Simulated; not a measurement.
# Thickness series of a NbN/GaN/TaC junction, part 3 of 6

Wanted: T(E), the conductance and its decay constant for NbN/GaN/TaC. The lower electrode is NbN rock salt(111), the upper one TaC rock salt(111); the barrier is GaN wurtzite(0001) (whole bilayers). In the first transport cell, after relaxation, the nearest pair of electrode and barrier is Nb–N at 2.51 Å, at a slant, at the lower face and C–Ga at 2.51 Å, at a slant, at the upper one. All share a net of side 3.125 Å, which strains the lower electrode by +0.0 %, the upper one by -1.4 % and the barrier by -2.9 %, against typed lattice constants near PBE's. The first steps treat the bulk electrodes alone.

PBE DFT, plane waves, PAW files (the session's first sound run).

So far. Step 4 (Relaxing the interfaces): The largest force component on a free atom ends at 0.0066 eV/Å. At one or more of this run's solves the program warned of density in the dipole ramp over its bound, where dipole, forces and levels can be off.

## Step 5: Transmission over a wide range of energy

This step: PBE DFT, plane waves, PAW files; ballistic transmission by layer matching between semi-infinite leads.

System of this step: NbN/GaN/TaC. The cell holds 38 atoms: 8 Nb, 11 N, 4 Ga, 8 C and 7 Ta. Its edges and angles: a = 3.125 Å, b = 3.125 Å, c = 62.318 Å, α = 90.0°, β = 90.0°, γ = 120.0°. Regions: left electrode, 15 atoms (8 Nb and 7 N); barrier, 8 atoms (4 N and 4 Ga); right electrode, 15 atoms (8 C and 7 Ta). Vacuum lies along c.

The relaxed core is set between ideal electrode layers (this cell holds 8 atomic planes between the electrodes; where that differs from the relaxed slab, whole periods were copied in or cut out without a new relaxation), which the solver continues as semi-infinite leads. A wide energy window on a coarse mesh (12×12) shows where the Fermi level lies against the barrier's bands; the projected density of states shows how far the metals' states reach in.

input.yaml

```yaml
crystal:
  lattice:
    - [3.125, 0.0, 0.0]
    - [-1.5625, 2.7063293868, 0.0]
    - [0.0, 0.0, 62.3182025902]
  atoms:
    - { symbol: Nb, position: [0.33333333, 0.66666667, 0.1123267313] }
    - { symbol: "N", position: [0.66666667, 0.33333333, 0.1328105375] }
    - { symbol: Nb, position: [0.0, 0.0, 0.1532943437] }
    - { symbol: "N", position: [0.33333333, 0.66666667, 0.1737781499] }
    - { symbol: Nb, position: [0.66666667, 0.33333333, 0.1942619561] }
    - { symbol: "N", position: [0.0, 0.0, 0.2147457623] }
    - { symbol: Nb, position: [0.33333333, 0.66666667, 0.2352295685] }
    - { symbol: "N", position: [0.66666667, 0.33333333, 0.2557133747] }
    - { symbol: Nb, position: [0.0, 0.0, 0.2761971809] }
    - { symbol: "N", position: [0.33333333, 0.66666667, 0.2966809871] }
    - { symbol: Nb, position: [0.66666667, 0.33333333, 0.3171647933] }
    - { symbol: "N", position: [0.0, 0.0, 0.3376485995] }
    - { symbol: Nb, position: [0.33333333, 0.66666667, 0.3581324057] }
    - { symbol: "N", position: [0.66666667, 0.33333333, 0.3786162119] }
    - { symbol: Nb, position: [0.0, 0.0, 0.398428293] }
    - { symbol: "N", position: [0.33333333, 0.66666667, 0.4264221023] }
    - { symbol: Ga, position: [0.66666667, 0.33333333, 0.4398377609] }
    - { symbol: "N", position: [0.66666667, 0.33333333, 0.470797895] }
    - { symbol: Ga, position: [0.33333333, 0.66666667, 0.4826840703] }
    - { symbol: "N", position: [0.33333333, 0.66666667, 0.5135160433] }
    - { symbol: Ga, position: [0.66666667, 0.33333333, 0.5254485423] }
    - { symbol: "N", position: [0.66666667, 0.33333333, 0.5563770498] }
    - { symbol: Ga, position: [0.33333333, 0.66666667, 0.569755966] }
    - { symbol: C, position: [0.66666667, 0.33333333, 0.5978451988] }
    - { symbol: Ta, position: [0.0, 0.0, 0.6157009524] }
    - { symbol: C, position: [0.33333333, 0.66666667, 0.6366218998] }
    - { symbol: Ta, position: [0.66666667, 0.33333333, 0.6575428472] }
    - { symbol: C, position: [0.0, 0.0, 0.6784637946] }
    - { symbol: Ta, position: [0.33333333, 0.66666667, 0.699384742] }
    - { symbol: C, position: [0.66666667, 0.33333333, 0.7203056894] }
    - { symbol: Ta, position: [0.0, 0.0, 0.7412266368] }
    - { symbol: C, position: [0.33333333, 0.66666667, 0.7621475842] }
    - { symbol: Ta, position: [0.66666667, 0.33333333, 0.7830685316] }
    - { symbol: C, position: [0.0, 0.0, 0.803989479] }
    - { symbol: Ta, position: [0.33333333, 0.66666667, 0.8249104264] }
    - { symbol: C, position: [0.66666667, 0.33333333, 0.8458313739] }
    - { symbol: Ta, position: [0.0, 0.0, 0.8667523213] }
    - { symbol: C, position: [0.33333333, 0.66666667, 0.8876732687] }
kpoints:
  mp_grid: { grid: [12, 12, 1] }
scf:
  occupations: { method: fermi_dirac, width: 0.1 }
  max_iter: 150
hamiltonian:
  xc: pbe
output:
  transmission:
    kmesh: [12, 12]
    e_range: [-2.5, 2.5]
    de: 0.1
    leads: [[6, 8], [30, 32]]
  dos: { projected: true, e_range: [-6, 5], de: 0.05 }
  write_potential: true
  write_density: true
  volumetric_format: npy
  elf: true
```

Command:

```bash
> dft run input.yaml --threads 4 --pin off --max-ram 12288MiB --backend cpu --events-out ev --progress --plain --runs-dir out
```

Numbers of over 12 decimals in the logs are rounded to 6 here.

Output:

```text
[...]
Crystal: 38 atoms, lattice volume = 527.042 Å³
Basis set: ecut = 420 eV, 10205 PW (Γ)
Bands: 205, of which v1, the nominal top of the filled ones, is band 167 counted from 1 (166 counted from 0)
Symmetry: 6 space group operations
[...]
k-points: 19 of 144 (time reversal used)
[...]
SCF iter   1: F=—  HF=-127326.380737 eV  |F-HF|=—  |Δ(HF+E_count)|=         —  Δρ=1.87e-2  dr2=4.83e2  ethr=1.77e-3  ⟨swp⟩=7.4  Hψ=17625  notcnv=0  defer=2
[...]
SCF iter  10: F=-127325.153758 eV  HF=-127325.153758 eV  |F-HF|=1.44e-8  |Δ(HF+E_count)|=   2.16e-8  Δρ=1.05e-6  dr2=2.10e-8  ethr=2.99e-11  ⟨swp⟩=12.6  Hψ=12293  notcnv=0
SCF 1 converged in 10 iterations: F = -127325.153758 eV  dr2 = 2.10e-8
[...]
transmission: 108 of 1064 steps passed
transmission: 216 of 1064 steps passed
[...]
transmission: 1064 of 1064 steps passed
WARN: The output density's exchange-correlation potential varies sharply where the density is thin. Do not read a vacuum level from v_tot or v_xc, or from such a field of the output density. On a cell that repeats whose density bears no net charge and no dipole along the vacuum's axis use v_es (v_loc + v_h of the components); under efield.dipole_correction with no amplitude use v_es + v_field, which holds any externa [...]
SCF converged after 10 iterations
Free energy (F): -127325.153758 eV
[...]
Internal energy: -127324.657903 eV  (E = F + TS)
E sigma→0 (E₀):  -127324.905830 eV
Entropy (-TS):   -0.495856 eV (-13.049 meV/atom)
Fermi energy:    13.236711 eV
[...]
--- Band table (eV; the first three rows and the last of 19) ---
  k-point 0: bands = [... 163 lower, 12.5322, 12.6922, 12.6922, 12.7307, 12.8484, 12.8484, 12.9148, 12.9148, ... 34 higher]
  k-point 1: bands = [... 163 lower, 12.3837, 12.4605, 12.4665, 12.6440, 12.7812, 12.8505, 12.9348, 13.0551, ... 34 higher]
  k-point 2: bands = [... 163 lower, 12.4553, 12.5505, 12.5874, 12.7431, 12.8190, 13.0613, 13.0625, 13.1267, ... 34 higher]
  k-point 18: bands = [... 163 lower, 12.9589, 13.1422, 13.4084, 13.6286, 13.8244, 13.8276, 14.1157, 14.1660, ... 34 higher]
--- Transmission ---
  basis      : 73 plane waves across, 56 finite elements along
  points     : 19, standing for a mesh of 12 x 12
  energies   : 51 from -2.500000 to 2.500000 eV about the Fermi level, 0.100000 eV apart; the leads are filled to 0.000000 eV, and channels, transmission and decay are at 0.000000 eV
  crystal 0  : Nb1N1, at the sites [6, 8], period 2.5530 Å, over 17.87 Å; its Hamiltonian steps by up to 18.8 meV
    offset         : up to 0.0000 Å between an atom of the period and one for which it stands
    channels       : 1.847222e0 a spin
    conductance    : none, the energies end too early or step too widely for 300 K: set another output.transmission.e_range or a lower de, or, where they end at an eighth of basis.ecutwfc, a higher one
    slowest decay  : 0.0351 /Å at (0.3333, 0.3333)
  crystal 1  : Ta1C1, at the sites [30, 32], period 2.6075 Å, over 18.25 Å; its Hamiltonian steps by up to 18.1 meV
[...]
channels       : 1.208333e0 a spin
[...]
slowest decay  : 0.2989 /Å at (0.3333, 0.3333)
  junction   : crystal 0 to crystal 1, 17.09 to 46.07 Å
    transmission   : 9.434132e-3 a spin
[...]
```

It took 3.4 min on 4 threads of Arm Neoverse V1, shared host; peak memory 3.8 GiB; 13 min of CPU time.

Numbers from this step:

| Quantity | Value |
| --- | --- |
| free energy | -127325.1538 eV |
| Fermi energy | 13.24 eV |
| level to which the leads are filled | 0 eV from the Fermi level |
| transmission at the Fermi level (a spin, zone mean) | 0.009434 |
| channels of the lower lead | 1.847 |
| channels of the upper lead | 1.208 |
| potential step in the lower lead | 18.8 meV |
| potential step in the upper lead | 18.1 meV |

One spin. Table of transmission, zone mean by energy, zero at the Fermi level:

energy (eV), transmission, zone mean and a bar:
```
    -2.50      0.014 ###
    -2.30      0.003 
    -2.20      0.006 #
    -2.00      0.022 #####
    -1.80      0.002 
    -1.70      0.023 #####
    -1.60      0.011 ##
    -1.50      0.005 #
    -1.30      0.003 
    -1.10      0.004 #
    -0.90      0.003 
    -0.80      0.003 
    -0.60      0.003 
    -0.40      0.003 
    -0.30      0.003 
    -0.10      0.007 #
     0.00      0.009 ##
     0.10      0.012 ###
     0.30      0.048 ############
     0.40      0.025 ######
     0.60      0.027 ######
     0.80      0.035 ########
     0.90      0.031 #######
     1.10      0.049 ############
     1.20      0.052 #############
     1.30      0.042 ##########
     1.50      0.026 ######
     1.60      0.036 #########
     1.80      0.037 #########
     2.00      0.070 #################
     2.20      0.099 #########################
     2.30      0.098 ########################
     2.50      0.121 ##############################
```

One spin. Table of open channels, zone mean by energy, zero at the Fermi level:

```tsv
energy (eV)	lower lead	upper lead
-2.50	0.729	0.5
-2.40	0.729	0.5
-2.20	0.938	0.375
-2.10	0.938	0.333
-2.00	0.938	0.333
-1.80	1.04	0.438
-1.70	1.25	0.521
-1.60	1.21	0.583
-1.40	1.33	0.576
-1.30	1.33	0.618
-1.10	1.33	0.812
-1.00	1.46	0.896
-0.90	1.54	0.938
-0.70	1.54	0.965
-0.60	1.67	1.05
-0.50	1.67	1.06
-0.30	1.88	1.17
-0.20	1.79	1.21
-0.10	1.97	1.21
0.00	1.85	1.21
0.10	1.93	1.29
0.20	1.93	1.38
0.30	1.89	1.38
0.50	2.06	1.38
0.60	2.06	1.38
0.70	2.10	1.43
0.90	2.35	1.68
1.00	2.31	1.68
1.10	2.43	1.76
1.30	2.56	1.93
1.40	2.51	1.85
1.60	2.77	1.64
1.70	2.60	1.81
1.80	2.52	1.85
2.00	2.24	2.06
2.10	2.03	2.18
2.20	1.87	2.43
2.40	1.70	2.22
2.50	1.62	2.43
```

Transmission over k1 and k2. At 0.0000 eV from the Fermi level.

Ten even steps from '0' (0.000) to '9' (0.144):
```
001001000000
011000110000
000000000000
000000000000
010005500010
001005950010
001000550001
000000000000
000000000000
000001100011
000000010010
000000000000
```
Columns: k1 (b1) from -0.5 to 0.417; rows upwards: k2 (b2) from -0.5 to 0.417.

Open channels of the lower lead over k1 and k2. At 0.0000 eV from the Fermi level.

Ten even steps from '_' (0.00) to '@' (5.00):
```
::::==::::==::::::====::
::==::==::==::==::==__==
==::==********==::======
::::::**********::::::::
::====****%%%%****====::
::::::****%%@@%%****::::
::::====****%%%%****====
::::::::::**********::::
========::==********==::
::==__==::==::==::==::==
::::====::::::==::::==::
::::::==::::::::::==::::
```
Columns: k1 (b1) from -0.5 to 0.417; rows upwards: k2 (b2) from -0.5 to 0.417.

Open channels of the upper lead over k1 and k2. At 0.0000 eV from the Fermi level.

Values, 12 rows by 12 columns:
```
1.00 1.00 1.00 2.00 2.00 1.00 1.00 1.00 1.00 1.00 1.00 1.00
1.00 1.00 1.00 1.00 1.00 1.00 1.00 1.00 1.00 1.00 0.00 1.00
2.00 2.00 1.00 1.00 1.00 1.00 1.00 1.00 2.00 2.00 1.00 1.00
1.00 2.00 1.00 1.00 2.00 1.00 2.00 1.00 1.00 2.00 1.00 1.00
1.00 1.00 1.00 1.00 1.00 2.00 2.00 1.00 1.00 1.00 1.00 1.00
1.00 1.00 1.00 1.00 2.00 2.00 3.00 2.00 2.00 1.00 1.00 1.00
1.00 1.00 1.00 1.00 1.00 1.00 2.00 2.00 1.00 1.00 1.00 1.00
1.00 1.00 1.00 2.00 1.00 1.00 2.00 1.00 2.00 1.00 1.00 2.00
2.00 1.00 1.00 2.00 2.00 1.00 1.00 1.00 1.00 1.00 1.00 2.00
1.00 1.00 0.00 1.00 1.00 1.00 1.00 1.00 1.00 1.00 1.00 1.00
1.00 1.00 1.00 1.00 1.00 1.00 1.00 1.00 2.00 2.00 1.00 1.00
1.00 1.00 1.00 2.00 1.00 1.00 1.00 1.00 1.00 2.00 1.00 1.00
```
Columns: k1 (b1) from -0.5 to 0.417; rows upwards: k2 (b2) from -0.5 to 0.417.

Projected DOS an atom over height of the atomic layer and energy from the Fermi level. Layers: Nb N Nb N Nb N Nb N Nb N Nb N Nb N Nb N Ga N Ga N Ga N Ga C Ta C Ta C Ta C Ta C Ta C Ta C Ta C; projections on atoms miss part of the total, and the computed bands can run out at the top of the range; a column is the mean of 3 neighbouring layers, the last of those left over.

Values in states/eV, 22 rows by 13 columns, each cell a mean:
```
1.18 0.78 1.16 0.76 1.06 0.25 0.10 0.16 0.69 0.50 0.76 0.44 0.48
1.33 0.88 1.37 0.86 1.22 0.23 0.07 0.14 0.62 0.42 0.68 0.37 0.46
1.62 0.85 1.38 0.88 1.45 0.19 0.04 0.09 0.44 0.32 0.52 0.34 0.34
1.21 0.58 0.98 0.62 1.13 0.15 0.03 0.12 0.42 0.42 0.61 0.38 0.38
0.98 0.52 0.80 0.50 1.01 0.12 0.02 0.10 0.30 0.30 0.37 0.29 0.31
0.70 0.35 0.62 0.38 0.73 0.11 0.02 0.11 0.29 0.24 0.33 0.28 0.36
0.82 0.38 0.62 0.34 0.70 0.07 0.02 0.15 0.30 0.30 0.44 0.35 0.96
0.87 0.35 0.51 0.36 0.55 0.05 0.01 0.11 0.17 0.21 0.27 0.22 0.91
0.77 0.34 0.43 0.32 0.54 0.05 0.02 0.30 0.27 0.24 0.33 0.24 0.76
0.57 0.24 0.34 0.23 0.36 0.04 0.06 0.72 0.49 0.27 0.24 0.20 0.88
0.49 0.23 0.33 0.26 0.39 0.04 0.07 0.45 0.27 0.16 0.16 0.15 0.61
0.41 0.20 0.35 0.21 0.35 0.06 0.20 0.68 0.32 0.14 0.13 0.13 0.38
0.34 0.18 0.24 0.18 0.29 0.09 0.27 0.43 0.15 0.15 0.17 0.20 0.49
0.20 0.15 0.19 0.14 0.19 0.22 0.37 0.55 0.26 0.21 0.18 0.23 0.98
0.11 0.09 0.08 0.09 0.13 0.33 0.44 0.41 0.24 0.25 0.20 0.23 0.19
0.09 0.11 0.11 0.12 0.13 0.49 0.56 0.53 0.42 0.39 0.36 0.35 0.28
0.03 0.07 0.06 0.07 0.11 0.75 0.70 0.63 0.60 0.43 0.50 0.63 0.49
0.08 0.19 0.17 0.19 0.17 0.80 0.50 0.47 1.02 0.75 0.75 1.07 0.48
0.27 0.42 0.30 0.38 0.29 0.90 0.35 0.37 1.35 1.45 1.36 1.41 0.34
0.47 0.60 0.46 0.53 0.39 0.74 0.33 0.35 0.87 1.58 1.63 1.17 0.20
0.69 0.68 0.62 0.71 0.53 0.53 0.27 0.25 0.50 0.47 0.47 0.56 0.17
1.21 1.52 1.41 1.57 1.05 0.51 0.25 0.19 0.34 0.33 0.28 0.40 0.12
```
Columns: height of the atomic layer (Å) from 8.28 to 54.7 (not evenly spaced); rows upwards: energy from the Fermi level (eV) from -6 to 2.45.

ELF in the ca plane at fractional y = 0.333, with atoms of N and Nb and Ga and C and Ta within 0.2 Å of it. It is the smooth field of the valence electrons, not physical close to the nuclei.

Values, 5 rows by 16 columns, each cell a mean:
```
0.62 0.69 0.15 0.22 0.16 0.45 0.75 0.31 0.67 0.63 0.22 0.30 0.54 0.36 0.29 0.32
0.61 0.55 0.17 0.15 0.05 0.53 0.47 0.35 0.51 0.54 0.30 0.23 0.44 0.45 0.18 0.51
0.62 0.68 0.16 0.24 0.16 0.45 0.74 0.31 0.66 0.63 0.22 0.31 0.54 0.36 0.28 0.33
0.22 0.28 0.21 0.53 0.34 0.14 0.31 0.19 0.35 0.26 0.26 0.59 0.27 0.47 0.42 0.25
0.20 0.26 0.21 0.54 0.34 0.13 0.29 0.19 0.34 0.26 0.27 0.60 0.26 0.48 0.42 0.24
```
Columns run along c (16.0 Å, from fractional 0.46 to 0.71 of the cell), rows up along a (3.1 Å). Atoms in or near the plane, at fractional coordinates: N at (0.47, 0.67), Ga at (0.53, 0.67), N at (0.56, 0.67), C at (0.60, 0.67), Ta at (0.66, 0.67).

Valence density in the ca plane at fractional y = 0.333, with atoms of N and Nb and Ga and C and Ta within 0.2 Å of it. It is the smooth field of the valence electrons, not physical close to the nuclei.

Values in e/Å³, 5 rows by 16 columns, each cell a mean:
```
 1  1  0  0  2  1  1  0  1  1  0  0  2  1  0  0
 2  2  0  1 19  1  3  0  1  1  0  0  4  2  0  0
 1  1  0  0  3  1  1  0  1  1  0  0  2  1  0  0
 0  0  0  0  0  0  0  0  0  0  1  0  0  0  1  1
 0  0  0  0  0  0  0  0  0  0  1  0  0  0  1  1
```
Columns run along c (16.0 Å, from fractional 0.46 to 0.71 of the cell), rows up along a (3.1 Å). Atoms in or near the plane, at fractional coordinates: N at (0.47, 0.67), Ga at (0.53, 0.67), N at (0.56, 0.67), C at (0.60, 0.67), Ta at (0.66, 0.67).

Electrostatic potential energy in the ca plane at fractional y = 0.333, with atoms of N and Nb and Ga and C and Ta within 0.2 Å of it. With pseudopotentials it is smooth inside the atoms' cores, unlike the true potential.

Ten even steps from '0' (-47 eV) to '9' (19 eV), each cell a mean:
```
99999999999999999988887788888887434688888887
99999999999999999999862158889874000378988862
99999999999999999999850048999873000268999850
99999999999999999999872268889885000378988873
99999999999999999888888888788887545788887888
99999999999999999876788887668888888888876678
99999999999999999865678876567888888888765678
99999999999999999876788887678888878888876788
```
Columns run along c (16.0 Å, from fractional 0.00 to 0.26 of the cell; values clipped at the 3rd and 97th percentile), rows up along a (3.1 Å). Atoms in or near the plane, at fractional coordinates: N at (0.13, 0.67), Nb at (0.19, 0.67), N at (0.26, 0.67).

At the Fermi level the transmission is 0.0094, as a zone mean for one spin on this coarse mesh. At the Fermi level the layers of this cell's barrier hold from 0.013 to 0.12 states an eV and atom. In the worse lead the potential repeats within 19 meV, which the program lets pass.

[end of part 3 of 6]

[Logs are printed without paths, hosts, clocks, repeated set-up lines and the standing remarks that a program may print on its own settings, such as how far it seeks lower states.]

[Hosts, paths, dates, database ids (printed as entryN), source tags and the programs' standing remarks are cut or masked in the printed files.]
